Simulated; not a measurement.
# Band gap of SnS (rocksalt (001) film, 2 layers) from density functionals to GW, part 2 of 2

What gap does each level of theory give for SnS (rocksalt (001) film, 2 layers), and in what time?

Density functionals, hybrids and G0W0, plane waves, PAW. Known limits of the many-body steps: finite bands, screening cutoff and k mesh; no spin-orbit coupling in G0W0; screening cutoff under 40 eV in some runs.

So far. Step 2 (PBEsol on the 6×6×1 mesh): Over mesh and path the gap is 1.157 eV, direct, at k = (0.400, 0.000, 0.000). On the 6×6×1 mesh alone the same run gives 1.685 eV, so that mesh misses an edge of PBEsol: 1.685 − 1.157 = +0.528 eV. The program's warnings for this run: xc potential rough in thin density. Step 3 (PBEsol+SOC on the 6×6×1 mesh): Over mesh and listed points the gap is 1.112 eV, direct, at k = (0.400, 0.000, 0.000).

### 4. HSE06 on the 4×4×1 mesh

HSE06 mixes in a quarter of exact exchange at short range.

This step: DFT, HSE06, plane waves, PAW; PAW set soft_1.

The input, input.yaml:

```yaml
crystal:
  lattice:
    - [4.1012193309, 0.0, 0.0]
    - [0.0, 4.1012193309, 0.0]
    - [0.0, 0.0, 28.7]
  atoms:
    - { symbol: Sn, position: [0.0, 0.0, 0.4521656595] }
    - { symbol: S, position: [0.5, 0.5, 0.4588981289] }
    - { symbol: Sn, position: [0.5, 0.5, 0.5478343405] }
    - { symbol: S, position: [0.0, 0.0, 0.5411018711] }
  periodic: [true, true, false]
kpoints:
  mp_grid: { grid: [4, 4, 1] }
  band_path:
    path:
      - [0.0, 0.0, 0.0]
      - [0.5, 0.0, 0.0]
      - [0.5, 0.5, 0.0]
      - [0.0, 0.5, 0.0]
      - [0.4, 0.0, 0.0]
    npoints: 1
hamiltonian:
  xc: hse06
  pseudopotentials: { kind: paw, paw: { folder: soft_1 } }
scf:
  occupations: { method: fixed }
  n_extra_bands: 5
output:
  eigenvalues: true
  write_density: true
  write_potential: true
  elf: true
  volumetric_format: npy
```

Launch:

```console
$ dft run input.yaml --threads 8 --pin off --max-ram 17510MiB --backend cpu --events-out ev --progress --plain --runs-dir out
```

Numbers of over 12 decimals in the logs are rounded to 6 here.

What it wrote:

```text
[...]
davidson cushion auto → on  (no smearing: the cushion is to keep the highest requested band from converging to the state above it; pin scf.eigensolver.cushion to override)
Crystal: 4 atoms, lattice volume = 482.734 Å³
Basis set: ecut = 420 eV, 9447 PW (Γ)
Bands: 25, of which v1, the nominal top of the filled ones, is band 20 counted from 1 (19 counted from 0)
Symmetry: 16 space group operations
[...]
k-points: 6 of 16
[...]
k-point 0: bands = [... 16 lower, -8.6704, -7.1656, -7.1656, -5.3217, -2.6711, -0.5399, -0.4227, 0.1588, ... 1 higher]
  k-point 1: bands = [... 16 lower, -7.8379, -6.8921, -5.6037, -5.5588, -2.1836, -1.8621, -1.0650, -0.3526, ... 1 higher]
  k-point 2: bands = [... 16 lower, -7.0671, -7.0671, -5.0937, -5.0937, -2.5994, -2.5994, -1.8058, -1.8058, ... 1 higher]
  k-point 5: bands = [... 16 lower, -8.7739, -8.7739, -6.9562, -6.9562, -0.1174, -0.1174, 0.5878, 0.5878, ... 1 higher]
  the weakly bound empty levels are not read free of the cell's end (exact_exchange)
[key lines of the parts left out:]
Free energy (F): -13863.441914 eV
Fermi energy:    -5.093666 eV
```

Wall time 41 s (8 threads of Arm Neoverse V1, shared host); peak memory 5.8 GiB; 4.9 min of CPU time.

This step gave:

```
gap                             : 1.764 eV
valence top at                  : k = (0.400, 0.000, 0.000)
conduction bottom at            : k = (0.400, 0.000, 0.000)
least direct gap                : 1.764 eV
ionisation potential (top face) : 4.751 eV
electron affinity (top face)    : 2.987 eV
exact-exchange fraction         : 0.25
```

Over mesh and listed points the gap is 1.764 eV, direct, at k = (0.400, 0.000, 0.000). On the 4×4×1 mesh alone the same run gives 2.423 eV, so that mesh misses an edge of HSE06: 2.423 − 1.764 = +0.659 eV. HSE06 against PBEsol: 1.764 − 1.157 = +0.607 eV. The runs also differ in mesh (6×6×1 and 4×4×1), so how much of this comes from the functional alone is not known. The program's warnings for this run: xc potential rough in thin density.

### 5. G0W0@PBEsol, 4×4×1 mesh, 387 empty bands, screening to 50 eV, PAW set soft_1 files

G0W0 replaces the xc potential by a self-energy built once from the orbitals of the start. Levels are corrected in the window of bands that the input names, at points of the mesh.

This step: G0W0 on PBEsol, plane waves, PAW; PAW set soft_1.

The input, input.yaml:

```yaml
crystal:
  lattice:
    - [4.1012193309, 0.0, 0.0]
    - [0.0, 4.1012193309, 0.0]
    - [0.0, 0.0, 28.7]
  atoms:
    - { symbol: Sn, position: [0.0, 0.0, 0.4521656595] }
    - { symbol: S, position: [0.5, 0.5, 0.4588981289] }
    - { symbol: Sn, position: [0.5, 0.5, 0.5478343405] }
    - { symbol: S, position: [0.0, 0.0, 0.5411018711] }
  periodic: [true, true, false]
kpoints:
  mp_grid: { grid: [4, 4, 1] }
hamiltonian:
  xc: pbesol
  pseudopotentials: { kind: paw, paw: { folder: soft_1 }, xc_functional: pbe }
scf:
  occupations: { method: fixed }
  convergence: { dr2_threshold: 1.0e-10 }
gw:
  n_empty_bands: 387
  ecut_chi: 50.0
  qp_bands: [v2, c2]
  qp_kpoints: band_edges
  screening: { model: contour_deformation }
```

What it wrote:

```text
[...]
Crystal: 4 atoms, lattice volume = 482.734 Å³
Basis set: ecut = 420 eV, 9447 PW (Γ)
Bands: 24, of which v1, the nominal top of the filled ones, is band 20 counted from 1 (19 counted from 0)
Symmetry: 16 space group operations
[...]
k-points: 6 of 16
[...]
1    22     -2.2182    -8.2051    -3.3076   -12.1196  0.7330    -1.5965    -1.6113  root
[...]
3    19     -5.8392   -15.6600     1.4480   -13.9991  0.7056    -6.0541    -6.0521  root
     3    20     -4.8029   -16.3745     1.3500   -14.8463  0.7148    -4.9821    -4.9811  root
     3    21     -2.7527    -7.5701    -3.2601   -11.4165  0.7402    -2.1532    -2.1665  root
     3    22     -1.8545    -9.4097    -3.2670   -13.3587  0.7224    -1.1466    -1.1724  root
[key lines of the parts left out:]
SCF converged after 10 iterations
Free energy (F): -13671.089173 eV
Fermi energy:    -4.802909 eV
```

Elapsed: 45 s, on 8 threads; peak memory 4 GiB; 5.6 min of CPU time.

Numbers from this step:

```yaml
bands_summed: 407
plane_waves_in_the_screening_matrix: 413
g0w0_gap_over_the_corrected_points: 2.435 eV
k_of_the_valence_top: 0.25, 0.25, 0
k_of_the_conduction_bottom: 0, 0, 0
starting_gap_on_the_mesh: 1.866 eV
z_at_the_valence_top: 0.7148
z_at_the_conduction_bottom: 0.7533
least_direct_g0w0_gap_over_the_corrected_points: 2.547 eV
```

Over 4 of 6 irreducible mesh points the G0W0 gap is 2.435 eV, from k = (0.250, 0.250, 0.000) to k = Γ. The PBEsol gap of this run on the mesh is 1.866 eV. The two states that bound the G0W0 gap lie that far apart at the start, so the correction of the gap is 2.435 − 1.866 = +0.569 eV.

### 6. Gap and time by level

Each gap is the least one over the points named; times are wall times on shared hosts, not benchmarks. A G0W0 time includes the run's own self-consistent start. Runs with listed points see these and the mesh alone, so an edge that moves elsewhere is missed. Rows marked * are further runs, not shown as steps, whose inputs differ from the G0W0 step on the same start in the columns given; solver thresholds can differ too.

```csv
level,mesh,"files, cutoff","bands summed, screening",points,gap (eV),valence top,conduction bottom,least direct gap (eV),time
PBEsol,6×6×1,"soft_1 PAW, 420 eV",-,mesh and path,1.157,"(0.400, 0.000, 0.000)","(0.400, 0.000, 0.000)",1.157,4 s
PBEsol+SOC,6×6×1,"soft_1 PAW, 420 eV",-,mesh and listed points,1.112,"(0.400, 0.000, 0.000)","(0.400, 0.000, 0.000)",1.112,13 s
HSE06,4×4×1,"soft_1 PAW, 420 eV",-,mesh and listed points,1.764,"(0.400, 0.000, 0.000)","(0.400, 0.000, 0.000)",1.764,41 s
G0W0@PBEsol*,4×4×1,"soft_1 PAW, 420 eV","182, 28 eV",4 of 6 irreducible mesh points,2.291,"(0.250, 0.250, 0.000)",Γ,2.430,13 s
G0W0@PBEsol,4×4×1,"soft_1 PAW, 420 eV","407, 50 eV",4 of 6 irreducible mesh points,2.435,"(0.250, 0.250, 0.000)",Γ,2.547,45 s
```

### 7. Outcome

```json
{
 "PBEsol, over mesh and path": "1.157 eV",
 "PBEsol+SOC, over mesh and listed points": "1.112 eV",
 "HSE06, over mesh and listed points": "1.764 eV",
 "G0W0@PBEsol (407 bands, 4×4×1), over 4 of 6 irreducible mesh points": "2.435 eV",
 "known limits": "finite bands, screening cutoff and k mesh; no spin-orbit coupling in G0W0; screening cutoff under 40 eV in some runs"
}
```

In words: The rows run from 1.112 eV (PBEsol+SOC) to 2.435 eV (G0W0@PBEsol (407 bands, 4×4×1)). They differ in mesh, bands and screening cutoff of G0W0 and the points over which the gap was sought as well as in level, so only pairs that share these are like for like. PBEsol+SOC against PBEsol: 1.112 − 1.157 = −0.045 eV, with the same mesh, set of files (read in its fully relativistic form for the spin-orbit run) and cutoff, and both edges at the same k points. The spin-orbit run sees mesh and listed points alone, so its gap is an upper bound: the coupling can move an edge off these points, and the change over the zone, its sign included where it is small, is not known. G0W0@PBEsol (407 bands, 4×4×1) moves the gap of its own start on the mesh by 2.435 − 1.866 = +0.569 eV, between the same two levels. Over mesh and path, PBEsol puts the valence top at k = (0.400, 0.000, 0.000) and conduction bottom at k = (0.400, 0.000, 0.000), where no G0W0 correction was computed. The G0W0 gap over the whole zone is therefore not known from this run; at its settings it can only be equal to or under the 2.435 eV found, and no correction is carried over from another point. For the start itself the gap is 1.157 eV over mesh and path and 1.866 eV on the mesh of the G0W0 run, in runs that differ in mesh (6×6×1 and 4×4×1). What spin-orbit coupling does to the G0W0 levels was not computed, so no sum with the G0W0 gap is formed. For G0W0@PBEsol: from 182 bands and 28 eV to 407 bands and 50 eV the gap moves by 2.435 − 2.291 = +0.144 eV; bands and screening cutoff rise together, so their parts are not told apart. Two runs can't test a law of convergence, so the limit is not known. The G0W0 runs are scalar-relativistic. No pair of G0W0 runs that differ in the mesh alone is shown (4×4×1 is a supercell whose nearest images lie 16 Å apart), so the error from the mesh is not known here. G0W0 is shown with one set of atomic data (soft_1 PAW), so the error from the files is not known here. A screening cutoff under 40 eV is crude: G0W0@PBEsol with 182 bands at 28 eV.

[Paths, hosts, dates, memory and timing lines, banners, echoed tables and standing remarks are left out of the program output.]

[Logs are printed without paths, hosts, clocks, repeated set-up lines and the standing remarks that a program may print on its own settings, such as how far it seeks lower states.]

[Runs of the session that timed out or met a known fault of the program may be left out.]

[Cells called generated may have been cut or substituted from an entry of the Crystallography Open Database or the Materials Project.]

[Hosts, paths, dates, database ids (printed as entryN), source tags and the programs' standing remarks are cut or masked in the printed files.]
